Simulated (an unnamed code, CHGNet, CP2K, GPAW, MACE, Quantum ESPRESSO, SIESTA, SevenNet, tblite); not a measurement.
# What went wrong? GPAW on random packing of Ge16S84 (at. %) (83 atoms)

Program: GPAW 26.7.0, a calculation on a cell of 13 Ge and 70 S, 26.1 Å³ an atom.

File run.py:

```python
import numpy as np
from ase.io import read
from gpaw import GPAW, FermiDirac

atoms = read("structure.xyz")
atoms.calc = GPAW(
    mode="lcao",
    basis="dzp",
    h=0.45,
    xc="PBE",
    kpts={"size": (1, 1, 1), "gamma": True},
    occupations=FermiDirac(0.05),
    maxiter=60,
    symmetry={"point_group": False},
    txt="gpaw.txt",
)
energy = atoms.get_potential_energy(force_consistent=True)
forces = atoms.get_forces()
print(f"energy {energy:.6f} eV")
print("forces (eV/A)")
for i, (a, f) in enumerate(zip(atoms, forces)):
    print(f"{i:4d} {a.symbol:2s} {f[0]:10.5f} {f[1]:10.5f} {f[2]:10.5f}")
print(f"Fermi level {atoms.calc.get_fermi_level():.4f} eV")
for k in range(len(atoms.calc.get_ibz_k_points())):
    for s in range(atoms.calc.get_number_of_spins()):
        e = atoms.calc.get_eigenvalues(kpt=k, spin=s)
        n = np.searchsorted(e, atoms.calc.get_fermi_level())
        print(f"k {k} spin {s} levels about the Fermi level:", np.round(e[max(n - 6, 0):n], 4).tolist(), "|", np.round(e[n:n + 6], 4).tolist())
```

File structure.xyz:

```xyz
83
Lattice="12.94450 0.00000 0.00000 0.00000 12.94450 0.00000 0.00000 0.00000 12.94450" Properties=species:S:1:pos:R:3 pbc="T T T"
Ge 3.64427 1.13057 12.54969
Ge 2.06439 9.68961 10.71352
Ge 7.21954 1.44810 3.95105
Ge 7.39701 7.68424 7.49642
Ge 2.77388 4.55646 2.00963
Ge 12.02557 3.04532 3.86911
Ge 4.16036 4.56099 5.80587
Ge 10.76413 10.15561 8.29924
Ge 0.05255 0.55118 12.31980
Ge 5.67060 8.88303 9.62773
[... 69 atom lines left out ...]
S 0.09178 11.69497 4.59141
S 1.47943 3.16118 4.83205
S 9.74333 5.32174 12.83098
S 8.96277 10.37618 3.26344
```

Command:

```console
$ OMP_NUM_THREADS=1 python run.py > output.txt
```

The log of the run:

```text
energy 77.097711 eV
forces (eV/A)
   0 Ge    1.12063   -0.01052   -0.78981
   1 Ge   -0.42967   -0.04610    0.20061
   2 Ge    0.41485   -0.50760    1.03434
   3 Ge    0.28766    1.19610   -0.94474
   4 Ge    0.68694    0.43995   -1.11624
   5 Ge    0.20294    0.12158   -1.96997
   6 Ge    0.08075   -0.77715   -0.19780
   7 Ge   -0.03427   -0.97741    0.08094
   8 Ge   -1.02987   -0.48786    0.16038
   9 Ge   -0.39170   -0.42869    0.27975
  10 Ge   -0.08520   -0.01955   -0.83918
  11 Ge   -1.13868    0.13284    0.08380
  12 Ge    0.17458   -0.12984    0.84821
  13 S   -15.86094   43.73254  -37.43274
  14 S    37.38403  -47.22098   27.61069
  15 S   -45.21395  -43.98621  -28.81170
  16 S   -21.25424    8.65041   32.79860
  17 S   -44.99190  -29.53339  -43.04299
  18 S    32.43700  -11.16768  -12.97451
  19 S    -5.36887   31.11561   45.47766
  20 S    41.20630   16.19132   42.60018
  21 S    42.80143   45.74418   12.59487
  22 S    47.54288   40.62009  -36.01775
  23 S   -11.55698  -43.21102   23.32889
[...]
75 S   -46.65313   44.15414   28.22910
  76 S     1.94856  -44.20261    5.84798
  77 S   -24.52747   45.71364  -41.24515
  78 S    20.42896   -7.72028   -8.23272
  79 S    25.92752  -26.22585  -34.14262
  80 S    25.19722  -39.39170  -24.90543
  81 S    36.96780    6.14736   -2.99489
  82 S   -48.75391  -29.43984   30.39538
Fermi level 2.9118 eV
k 0 spin 0 levels about the Fermi level: [2.7756, 2.8167, 2.8358, 2.8419, 2.8699, 2.884] | [2.917, 2.9666, 2.9751, 3.008, 3.0173, 3.0353]
```

gpaw.txt:

```text
Input parameters:
  mode=LCAO(),
  basis={'default': 'dzp'},
  h=0.45,
  kpts=MonkhorstPack(size=(1, 1, 1), gamma=True),
  maxiter=60,
  occupations=Occupations(name='fermi-dirac', width=0.05, fixmagmom=False),
  symmetry=Symmetry(point_group=False),
  xc=XC(name='PBE')
Unit cell  # Å
| periodic |         x |         y |         z |   lengths |    angles |
|----------|-----------|-----------|-----------|-----------|-----------|
|      yes | 12.944500 |  0.000000 |  0.000000 | 12.944500 | 90.000000 |
[... lines left out ...]
  Fermi-Dirac:
[... lines left out ...]
convergence criteria:
- Maximum [total energy] change in last 3 cyles: 0.0005 eV / valence electron
[... lines left out ...]
Converged in 29 steps
SCF loop duration: 106.165 s (3.661 s/step)
Energy contributions relative to reference atoms: (reference = -1502302.684911)
Energy contributions:
  Kinetic:        -255.901566
  Coulomb:         397.246690
  Zero:            109.974155
  External:          0.000000
  Xc:             -173.554892
  Entropy:          -0.666676
  Spinorbit:         0.000000
  ----------------------------
  Free energy:      77.097711
  Extrapolated:     77.431049
dipole moment: (-23.014939, -80.355450, 60.367901)  # |e|*Ang
Fermi level: 2.912
Eigenvalues  # (at kpt = [0.000, 0.000, 0.000])
| band index |      eig [eV] | occ [0-2] |
|------------|---------------|-----------|
|          0 |       -12.480 |     2.000 |
|        ... |               |           |
|        228 |         2.726 |     1.953 |
|        229 |         2.767 |     1.894 |
[...]
|        243 |         3.093 |     0.052 |
|        ... |               |           |
|        287 |         4.681 |     0.000 |
Gap: 0.033 eV
Transition (v -> c):
  (s=0, k=0, n=235, [0.00, 0.00, 0.00]) -> (s=0, k=0, n=236, [0.00, 0.00, 0.00])
No difference between direct/indirect transitions
Force computation time: 6.213  # s
timing:  # [seconds]
```

The job ended after 2 min (1 thread of Intel Xeon Platinum 8259CL at 2.50GHz (Skylake/Cascade Lake), shared host; peak memory 0.37 GiB).

Banners, paths, timers and routine set-up lines are dropped from the logs unmarked, and long logs keep their key lines alone; longer cuts are marked.

Against a plane-wave PBE reference and this program's sound run:

* r.m.s. difference of force components: 29510 meV/Å
* longest difference of force vectors: 76910 meV/Å
* force difference over r.m.s. force: 3641 %
* slope of forces against the reference's: 4.089
* energy less the same-level run's: 4008 meV/atom
* r.m.s. force difference from the same-level run: 29510 meV/Å

Q: Name the fault.

A grid far too coarse: grid spacing 0.45 Å. The sound run has grid spacing 0.2 Å.

The run converged all the same, so the exit status doesn't show the fault.

[Also dropped from logs without a mark: logging warnings of Python, and SIESTA's first energy breakdown and zero terms.]

[Logs are printed without paths, hosts, clocks, repeated set-up lines and the standing remarks that a program may print on its own settings, such as how far it seeks lower states.]

[Hosts, paths, dates, database ids (printed as entryN), source tags and the programs' standing remarks are cut or masked in the printed files.]

[This study's Quantum ESPRESSO runs used version 7.5.]
